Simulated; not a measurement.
# What KCaF3 (model cell, started as cubic perovskite with Ca in the octahedra) distorts into, part 2 of 3

Aim: this structure of KCaF3 (model cell, started as cubic perovskite with Ca in the octahedra) is to be tested for unstable modes, and one is followed downhill.

DFT LDA, scalar-relativistic, plane waves, PAW.

So far, highest frequency on the path or at a solved wavevector (cm⁻¹): step 2 (phonons on a q mesh) 556. Also lowest frequency on the path (cm⁻¹): step 2 -113.

The structure was built from a prototype and need not be the compound's stable phase.

## (4) The mode frozen in, largest atomic shift 0.6 Å

The atoms are moved along the unstable eigenvector, the largest shift by 0.6 Å, with the cell fixed.

Input file input.yaml:

```yaml
crystal:
  lattice:
    - [-4.3207109843, 0.0, 0.0]
    - [0.0, -4.3207109843, -4.3207109843]
    - [0.0, -4.3207109843, 4.3207109843]
  atoms:
    - { symbol: K, position: [0.0, 0.0, 0.0] }
    - { symbol: K, position: [0.0, 0.5, 0.5] }
    - { symbol: Ca, position: [0.5, 0.0, 0.5] }
    - { symbol: Ca, position: [0.5, 0.5, 0.0] }
    - { symbol: F, position: [0.5, 0.8194330172, 0.8194330172] }
    - { symbol: F, position: [0.5, 0.1805669828, 0.1805669828] }
    - { symbol: F, position: [0.5, 0.6805669828, 0.3194330172] }
    - { symbol: F, position: [0.5, 0.3194330172, 0.6805669828] }
    - { symbol: F, position: [1.0, 0.0, 0.5] }
    - { symbol: F, position: [1.0, 0.5, 0.0] }
kpoints:
  mp_grid: { grid: [6, 4, 4] }
hamiltonian:
  xc: lda
scf:
  occupations: { method: gaussian, width: 0.02 }
output:
  forces: true
  stress: true
  eigenvalues: true
```

Command:

```console
dft run input.yaml --threads 4 --pin off --max-ram 14336MiB --backend cpu --events-out ev --progress --plain --runs-dir out
```

Numbers of over 12 decimals in the logs are rounded to 6 here.

The log of the run:

```text
[...]
Crystal: 10 atoms, lattice volume = 161.323 Å³
Basis set: ecut = 420 eV, 3171 PW (Γ)
Bands: 50, of which v1, the nominal top of the filled ones, is band 40 counted from 1 (39 counted from 0)
Symmetry: 16 space group operations
[...]
k-points: 24 of 96
[...]
k-point 0: bands = [... 36 lower, 1.1907, 1.3225, 1.4542, 1.4542, 7.9057, 10.1910, 10.1910, 10.3221, ... 5 higher]
  k-point 1: bands = [... 36 lower, 1.1745, 1.2858, 1.3453, 1.4212, 8.3524, 10.3292, 10.3714, 10.3805, ... 5 higher]
  k-point 2: bands = [... 36 lower, 1.1904, 1.1904, 1.4019, 1.4019, 9.4378, 9.4378, 10.5887, 10.5887, ... 5 higher]
  k-point 23: bands = [... 36 lower, 1.0762, 1.0762, 1.3560, 1.3560, 10.5668, 10.5668, 10.6630, 10.6630, ... 5 higher]
[key lines of the parts left out:]
SCF converged after 7 iterations
Free energy (F): -11318.489339 eV
Fermi energy:    4.679994 eV
P = ⅓ Tr σ = -2.1050 GPa (-21.050 kbar)
```

Run time: 3.2 s. Hardware: 4 threads of Arm Neoverse V1, shared host; peak memory 0.53 GiB; 12 s of CPU time.

This step gave:

```
pressure                         : -2.105 GPa
gap on the k-mesh                : 6.452 eV
energy from the undistorted cell : -23.46 meV/atom
```

The energy, extrapolated to zero smearing, is -23.46 meV/atom against the undistorted cell.

The run ends at a pressure of -2.11 GPa, with forces up to 0.098 eV/Å.

## (5) Energy along the mode, all amplitudes (two of the runs are shown above)

An imaginary frequency means negative curvature, so the energy should fall and then rise again as anharmonic terms take over.

This step gave:

| Property | Result |
| --- | --- |
| depth at the lowest point sampled | 23.46 meV/atom |
| largest atomic shift at that point | 0.6 Å |

The energy from the parent by largest atomic shift:

| largest atomic shift (Å) | energy from the parent (meV/atom) |
| --- | --- |
| 0.000 | 0 |
| 0.040 | -0.276 |
| 0.080 | -1.09 |
| 0.140 | -3.27 |
| 0.220 | -7.62 |
| 0.320 | -14.3 |
| 0.450 | -22.2 |
| 0.600 | -23.5 |

Displacement at unit largest shift by atom:

| atom | x (Å) | y (Å) | z (Å) | size |
| --- | --- | --- | --- | --- |
| K1 | 0.00 | 0.00 | 0.00 | 0.00 |
| K2 | 0.00 | 0.00 | 0.00 | 0.00 |
| Ca3 | 0.00 | 0.00 | 0.00 | 0.00 |
| Ca4 | 0.00 | 0.00 | 0.00 | 0.00 |
| F5 | 0.00 | -1.00 | 0.00 | 1.00 |
| F6 | 0.00 | 1.00 | 0.00 | 1.00 |
| F7 | 0.00 | 0.00 | 1.00 | 1.00 |
| F8 | 0.00 | 0.00 | -1.00 | 1.00 |
| F9 | 0.00 | 0.00 | 0.00 | 0.00 |
| F10 | 0.00 | 0.00 | 0.00 | 0.00 |

The lowest of the steps tried is the last one, at 0.6 Å, 23.5 meV/atom below the parent; the bottom of the well need not coincide with a step.

## (6) Relaxation from the frozen mode

Starting from the lowest point found, all atoms and the cell are let go, so that strain and other modes of the same symmetry can join in.

input.yaml: that of step 4 with these lines changed.

```diff
@@ -21,3 +21,3 @@
 scf:
-  occupations: { method: gaussian, width: 0.02 }
+  occupations: { method: fixed }
 output:
@@ -26 +26,10 @@
   eigenvalues: true
+  write_density: true
+  write_potential: true
+  elf: true
+  volumetric_format: npy
+relax:
+  adjacent_minimum: "off"
+  f_tol: 0.002
+  max_steps: 120
+  cell: { stress_tol: 0.03 }
```

The log of the run:

```text
[...]
Crystal: 10 atoms, lattice volume = 161.323 Å³
Basis set: ecut = 420 eV, 3171 PW (Γ)
Bands: 50, of which v1, the nominal top of the filled ones, is band 40 counted from 1 (39 counted from 0)
Symmetry: 16 space group operations
[...]
k-points: 24 of 96
[...]
SCF iter   1: F=—  HF=-11318.593161 eV  |F-HF|=—  |Δ(HF+E_count)|=         —  Δρ=1.77e-2  dr2=3.70e-1  ethr=1.77e-3  ⟨swp⟩=5.4  Hψ=4327  notcnv=0  defer=163
[...]
SCF iter   7: F=-11318.489339 eV  HF=-11318.489339 eV  |F-HF|=1.05e-8  |Δ(HF+E_count)|=   5.05e-7  Δρ=4.66e-6  dr2=4.09e-8  ethr=1.25e-10  ⟨swp⟩=15.8  Hψ=10557  notcnv=0
SCF 1 converged in 7 iterations: F = -11318.489339 eV  dr2 = 4.09e-8
[...]
relax step   1: F+E_penalty+E_count = -11318.48933949 eV  Δ(F+E_penalty+E_count) = +0.000e0 eV  max|allowed force component| = 9.816e-2 eV/Å  Δτ_max = 0.0000 Å  P = -2.105 GPa  Ω = 161.323 Å³  (7 SCF iters, dr2 threshold 1.00e-7 eV, accepted)
Crystal: 10 atoms, lattice volume = 155.504 Å³
Basis set: ecut = 420 eV, 3051 PW (Γ)
[...]
iter 1 solved again at ethr=3.25e-5 eV; its pass at ethr=3.10e-3 eV (dr2=2.60e-2 eV) is discarded
[...]
SCF iter   7: F=-11318.585619 eV  HF=-11318.585619 eV  |F-HF|=3.96e-8  |Δ(HF+E_count)|=   4.12e-7  Δρ=8.21e-6  dr2=7.85e-8  ethr=1.25e-9  ⟨swp⟩=8.9  Hψ=7688  notcnv=0
SCF 2 converged in 7 iterations: F = -11318.585619 eV  dr2 = 7.85e-8
relax step   2: F+E_penalty+E_count = -11318.58561910 eV  Δ(F+E_penalty+E_count) = -9.628e-2 eV  max|allowed force component| = 4.114e-2 eV/Å  Δτ_max = 0.0164 Å  P = -0.011 GPa  Ω = 155.504 Å³  energy of the carried Pulay correction = +2.333e-2 eV  (7 SCF iters, dr2 threshold 1.00e-6 eV, accepted)
Crystal: 10 atoms, lattice volume = 154.916 Å³
Basis set: ecut = 420 eV, 3039 PW (Γ)
[...]
SCF iter   5: F=-11318.596113 eV  HF=-11318.596113 eV  |F-HF|=2.43e-7  |Δ(HF+E_count)|=   2.24e-8  Δρ=1.92e-5  dr2=3.90e-7  ethr=1.25e-9  ⟨swp⟩=14.9  Hψ=9542  notcnv=0
SCF 3 converged in 5 iterations: F = -11318.596113 eV  dr2 = 3.90e-7
relax step   3: F+E_penalty+E_count = -11318.59611297 eV  Δ(F+E_penalty+E_count) = -1.049e-2 eV  max|allowed force component| = 3.004e-3 eV/Å  Δτ_max = 0.0009 Å  P = +0.110 GPa  Ω = 154.916 Å³  energy of the carried Pulay correction = +2.573e-2 eV  (5 SCF iters, dr2 threshold 1.00e-6 eV, accepted)
[...]
relax step   4: F+E_penalty+E_count = -11318.59512694 eV  Δ(F+E_penalty+E_count) = +9.860e-4 eV  max|allowed force component| = 1.726e-3 eV/Å  Δτ_max = 0.0015 Å  P = -0.007 GPa  Ω = 155.184 Å³  energy of the carried Pulay correction = +2.463e-2 eV  (5 SCF iters, dr2 threshold 7.40e-8 eV, accepted)
[...]
relax step   5: F+E_penalty+E_count = -11318.57791137 eV  Δ(F+E_penalty+E_count) = +1.722e-2 eV  max|allowed force component| = 1.762e-3 eV/Å  Δτ_max = 0.0000 Å  P = -0.234 GPa  Ω = 155.184 Å³  stress off target by 3.16e-1 GPa  SCF on the basis re-selected at this cell (its energy is not comparable with the rows above)  (7 SCF iters)
[...]
relax step   6: F+E_penalty+E_count = -11318.58119533 eV  Δ(F+E_penalty+E_count) = -3.284e-3 eV  max|allowed force component| = 2.851e-3 eV/Å  Δτ_max = 0.0072 Å  P = -0.011 GPa  Ω = 154.543 Å³  energy of the carried Pulay correction = +2.608e-3 eV  (5 SCF iters, dr2 threshold 2.50e-7 eV, accepted)
[...]
relax step   7: F+E_penalty+E_count = -11318.58120468 eV  Δ(F+E_penalty+E_count) = -9.344e-6 eV  max|allowed force component| = 1.227e-4 eV/Å  Δτ_max = 0.0014 Å  P = +0.000 GPa  Ω = 154.542 Å³  energy of the carried Pulay correction = +2.609e-3 eV  (6 SCF iters, dr2 threshold 5.08e-10 eV, accepted)
[...]
SCF iter   5: F=-11318.578663 eV  HF=-11318.578663 eV  |F-HF|=2.00e-11  |Δ(HF+E_count)|=  2.18e-11  Δρ=1.53e-7  dr2=2.42e-11  ethr=1.00e-12  ⟨swp⟩=14.8  Hψ=8101  notcnv=0
SCF 8 converged in 5 iterations: F = -11318.578663 eV  dr2 = 2.42e-11
relax step   8: F+E_penalty+E_count = -11318.57866304 eV  Δ(F+E_penalty+E_count) = +2.542e-3 eV  max|allowed force component| = 1.528e-4 eV/Å  Δτ_max = 0.0000 Å  P = -0.019 GPa  Ω = 154.542 Å³  stress off target by 2.78e-2 GPa  SCF on the basis re-selected at this cell (its energy is not comparable with the rows above)  (5 SCF iters)
[...]
SCF converged after 5 iterations
Free energy (F): -11318.578663 eV
[...]
Internal energy: -11318.578663 eV  (E = F + TS)
E sigma→0 (E₀):  -11318.578663 eV
Fermi energy:    1.839529 eV
[...]
--- Forces (eV/Å), atoms counted from 1 ---
  atom   1  K      0.00000000     0.00000000    -0.00000000
  atom   2  K      0.00000000     0.00000000     0.00000000
  atom   3  Ca     0.00000000    -0.00000000     0.00000000
  atom   4  Ca     0.00000000    -0.00000000     0.00000000
  atom   5  F     -0.00000000     0.00015280    -0.00000000
  atom   6  F      0.00000000    -0.00015280     0.00000000
  atom   7  F     -0.00000000     0.00000000    -0.00015280
  atom   8  F      0.00000000    -0.00000000     0.00015280
  atom   9  F      0.00000000    -0.00000000     0.00000000
  atom  10  F      0.00000000    -0.00000000     0.00000000
  max |Σ_I F_I| component: 5.42e-20 eV/Å
--- Stress (GPa, compression-positive) ---
       -0.002733      -0.000000       0.000000
       -0.000000      -0.027756      -0.000000
        0.000000      -0.000000      -0.027756
  P = ⅓ Tr σ = -0.0194 GPa (-0.194 kbar)
--- Band table (eV; the first three rows and the last of 24) ---
  k-point 0: bands = [... 36 lower, 1.4861, 1.6718, 1.8395, 1.8395, 8.4756, 10.5762, 10.5762, 10.8192, ... 6 higher]
  k-point 1: bands = [... 36 lower, 1.5336, 1.6341, 1.7061, 1.7975, 8.9434, 10.7345, 10.7789, 10.9466, ... 6 higher]
  k-point 2: bands = [... 36 lower, 1.5354, 1.5354, 1.7745, 1.7745, 10.0632, 10.0632, 11.0249, 11.0249, ... 6 higher]
  k-point 23: bands = [... 36 lower, 1.4948, 1.4948, 1.6902, 1.6902, 11.1236, 11.1236, 11.1603, 11.1603, ... 6 higher]
--- Relaxed structure (6 steps of the walk, 6 accepted, 2 SCFs on fresh bases) ---
  F+E_penalty+E_count = -11318.57866304 eV   max|allowed force component| = 1.528e-4 eV/Å   (the final SCF, on the basis selected at the relaxed cell)
  cell:  # Å, volume = 154.5422 Å³
    - [-4.370408, 0, 0]
    - [0, -4.204821, -4.204821]
    - [0, -4.204821, 4.204821]
  atoms:
    - { symbol: K, position: [0, 0, 0] }
    - { symbol: K, position: [0, 0.500000, 0.500000] }
    - { symbol: Ca, position: [0.5, 0.0, 0.500000] }
    - { symbol: Ca, position: [0.5, 0.500000, 0.0] }
    - { symbol: F, position: [0.5, 0.821947, 0.821947] }
    - { symbol: F, position: [0.5, 0.178053, 0.178053] }
    - { symbol: F, position: [0.5, 0.678053, 0.321947] }
    - { symbol: F, position: [0.5, 0.321947, 0.678053] }
    - { symbol: F, position: [1.0, 0.0, 0.500000] }
    - { symbol: F, position: [1.0, 0.500000, 0.0] }
```

It took 27 s on 4 threads; peak memory 0.56 GiB; 1.7 min of CPU time.

Step by step:

| step | energy less that of the first step (eV) | largest force component (eV/Å) | pressure (GPa) | volume (Å³) |
| --- | --- | --- | --- | --- |
| 1 | 0.0000 | 0.0982 | -2.11 | 161.32 |
| 2 | -0.0963 | 0.0411 | -0.01 | 155.50 |
| 3 | -0.1068 | 0.0030 | 0.11 | 154.92 |
| 4 | -0.1058 | 0.0017 | -0.01 | 155.18 |
| 5* | -0.0886 | 0.0018 | -0.23 | 155.18 |
| 6 | -0.0919 | 0.0029 | -0.01 | 154.54 |
| 7 | -0.0919 | 0.0001 | 0.00 | 154.54 |
| 8* | -0.0893 | 0.0002 | -0.02 | 154.54 |

Relaxation steps marked * repeat the geometry before them on a plane-wave basis chosen anew for their cell, so energy and pressure can jump there.

The run keeps the 16 symmetry operations that it works with, so distortions that break them were not tested.

| cell as run | before | after | change |
| --- | --- | --- | --- |
| a (Å) | 4.321 | 4.370 | +1.2 % |
| b (Å) | 6.110 | 5.947 | -2.7 % |
| c (Å) | 6.110 | 5.947 | -2.7 % |
| volume (Å³/atom) | 16.13 | 15.45 | -4.2 % |

The atoms that moved most (Å, as changes of fractional coordinates times the final cell):

| atom | dx | dy | dz | length |
| --- | --- | --- | --- | --- |
| F6 | 0.000 | 0.021 | 0.000 | 0.021 |
| F7 | 0.000 | 0.000 | 0.021 | 0.021 |
| F8 | 0.000 | 0.000 | -0.021 | 0.021 |
| F5 | 0.000 | -0.021 | 0.000 | 0.021 |

Numbers from this step:

| Property | Result |
| --- | --- |
| pressure | -0.01942 GPa |
| gap on the k-mesh | 6.636 eV |
| volume per atom | 15.45 Å³ |

ELF in the ac plane at fractional y = 0.500, with atoms of K and Ca and F within 0.2 Å of it. It is the smooth field of the valence electrons, not physical close to the nuclei.

Ten even steps from '_' (0.01) to '@' (0.87), each cell a mean:
```
##%%##::==@@@@@@@@%%::==%%%%
@@%%**..::%%@@@@@@**..--%%@@
##**--____--++++==..__..++##
::..____________________..::
__________....::..__________
==--..____::====--..____::==
@@%%++..__::====--..__::##@@
@@@@@@==____..::..__..**@@@@
##@@@@**____________::%%@@%%
**@@@@##..__________::%%@@%%
@@@@@@++____....____..##@@@@
@@@@##::__..----::____==%%@@
**++::____::======..____--**
..________..::--::..________
____________________________
++==::____..::--::______--++
%%%%++....**%%@@%%==__::##%%
%%@@##::--@@@@@@@@%%::--%%%%
++%%%%::==@@@@%%@@%%::==@@##
```
Columns run along a (4.4 Å), rows up along c (5.9 Å). Atoms in or near the plane, at fractional coordinates: K at (0.00, 0.50), Ca at (0.50, 0.00), F at (0.00, 0.00).

Electrostatic potential energy in the ac plane at fractional y = 0.500, with atoms of K and Ca and F within 0.2 Å of it. With pseudopotentials it is smooth inside the atoms' cores, unlike the true potential.

Ten even steps from '0' (-49 eV) to '9' (10 eV), each cell a mean:
```
13787300047962
57998532368986
99998876789999
99999988899999
99999999999999
88999999999998
67899999999987
23689999999853
01589999999731
01489999999730
13689999999742
46799999999875
88999999999988
99999999999999
99999999999999
99999877889999
78998644578998
24887300158963
12786200047851
```
Columns run along a (4.4 Å; values clipped at the 3rd and 97th percentile), rows up along c (5.9 Å). Atoms in or near the plane, at fractional coordinates: K at (0.00, 0.50), Ca at (0.50, 0.00), F at (0.00, 0.00).

Valence density in the ac plane at fractional y = 0.500, with atoms of K and Ca and F within 0.2 Å of it. It is the smooth field of the valence electrons, not physical close to the nuclei.

Values in e/Å³, 19 rows by 14 columns, each cell a mean:
```
 9  5  1  0  1  3  5  6  4  2  0  0  2  6
 3  2  1  0  0  1  3  3  2  1  0  0  1  2
 0  0  0  0  0  0  1  1  1  0  0  0  0  0
 0  0  0  0  0  0  0  0  0  0  0  0  0  0
 0  0  0  0  0  0  0  0  0  0  0  0  0  0
 0  0  0  0  0  0  0  0  0  0  0  0  0  0
 1  1  0  0  0  0  0  0  0  0  0  0  0  1
 3  2  1  0  0  0  0  0  0  0  0  0  1  3
 4  3  2  0  0  0  0  0  0  0  0  1  2  4
 4  4  2  0  0  0  0  0  0  0  0  1  3  4
 3  3  1  0  0  0  0  0  0  0  0  1  2  3
 2  1  0  0  0  0  0  0  0  0  0  0  1  1
 0  0  0  0  0  0  0  0  0  0  0  0  0  0
 0  0  0  0  0  0  0  0  0  0  0  0  0  0
 0  0  0  0  0  0  0  0  0  0  0  0  0  0
 0  0  0  0  0  0  0  0  0  0  0  0  0  0
 1  1  0  0  0  1  2  2  1  0  0  0  0  1
 7  4  1  0  1  2  4  5  4  1  0  0  2  5
12  7  1  0  1  3  6  7  5  2  1  1  3  9
```
Columns run along a (4.4 Å), rows up along c (5.9 Å). Atoms in or near the plane, at fractional coordinates: K at (0.00, 0.50), Ca at (0.50, 0.00), F at (0.00, 0.00).

The distorted start has space group P4/mbm; the relaxation ends in P4/mbm.

## (7) The new phase in its own primitive cell

The relaxed structure is symmetrised, reduced to its primitive cell and relaxed tightly, as its phonons need.

Input file input.yaml:

```yaml
crystal:
  lattice:
    - [5.9465147978, 0.0, 0.0]
    - [0.0, 5.9465147978, 0.0]
    - [0.0, 0.0, 4.3704078102]
  atoms:
    - { symbol: K, position: [0.0, 0.5, 0.0] }
    - { symbol: K, position: [0.5, 0.0, 0.0] }
    - { symbol: Ca, position: [0.0, 0.0, 0.5] }
    - { symbol: Ca, position: [0.5, 0.5, 0.5] }
    - { symbol: F, position: [0.8219470081, 0.3219470081, 0.5] }
    - { symbol: F, position: [0.1780529919, 0.6780529919, 0.5] }
    - { symbol: F, position: [0.6780529919, 0.8219470081, 0.5] }
    - { symbol: F, position: [0.3219470081, 0.1780529919, 0.5] }
    - { symbol: F, position: [0.0, 0.0, 0.0] }
    - { symbol: F, position: [0.5, 0.5, 0.0] }
kpoints:
  mp_grid: { grid: [4, 4, 4] }
hamiltonian:
  xc: lda
scf:
  occupations: { method: fixed }
output:
  forces: true
  stress: true
  eigenvalues: true
relax:
  adjacent_minimum: "off"
  f_tol: 0.001
  max_steps: 60
  cell: { stress_tol: 0.01 }
```

The log of the run:

```text
[...]
Crystal: 10 atoms, lattice volume = 154.542 Å³
Basis set: ecut = 420 eV, 3031 PW (Γ)
Bands: 50, of which v1, the nominal top of the filled ones, is band 40 counted from 1 (39 counted from 0)
Symmetry: 16 space group operations
[...]
k-points: 18 of 64
[...]
atoms:
    - { symbol: K, position: [0, 0.5, 0.0] }
    - { symbol: K, position: [0.5, 0, 0.0] }
    - { symbol: Ca, position: [0, 0, 0.5] }
    - { symbol: Ca, position: [0.5, 0.5, 0.5] }
    - { symbol: F, position: [0.821994, 0.321994, 0.5] }
    - { symbol: F, position: [0.178006, 0.678006, 0.5] }
    - { symbol: F, position: [0.678006, 0.821994, 0.5] }
    - { symbol: F, position: [0.321994, 0.178006, 0.5] }
    - { symbol: F, position: [0, 0, 0.0] }
    - { symbol: F, position: [0.5, 0.5, 0.0] }
[key lines of the parts left out:]
SCF converged after 4 iterations
Free energy (F): -11318.578567 eV
Fermi energy:    1.842514 eV
P = ⅓ Tr σ = -0.0025 GPa (-0.025 kbar)
```

The job ended after 6.7 s (4 threads; peak memory 0.52 GiB).

Little changed from the start: no atom moved by 0.005 Å and no cell edge by 0.1 %.

A gap read on the k-mesh alone can miss the band edges.

Numbers from this step:

```yaml
pressure: -0.002521 GPa
gap_on_the_k_mesh: 6.637 eV
direct_gap_on_mesh: 6.637 eV
```

The largest force component left is 0.050 meV/Å and the pressure is -0.003 GPa, within the tolerances set. The cell now holds 15.45 Å³/atom.

[end of part 2 of 3]

[Logs are printed without paths, hosts, clocks, repeated set-up lines and the standing remarks that a program may print on its own settings, such as how far it seeks lower states.]

[Hosts, paths, dates, database ids (printed as entryN), source tags and the programs' standing remarks are cut or masked in the printed files.]
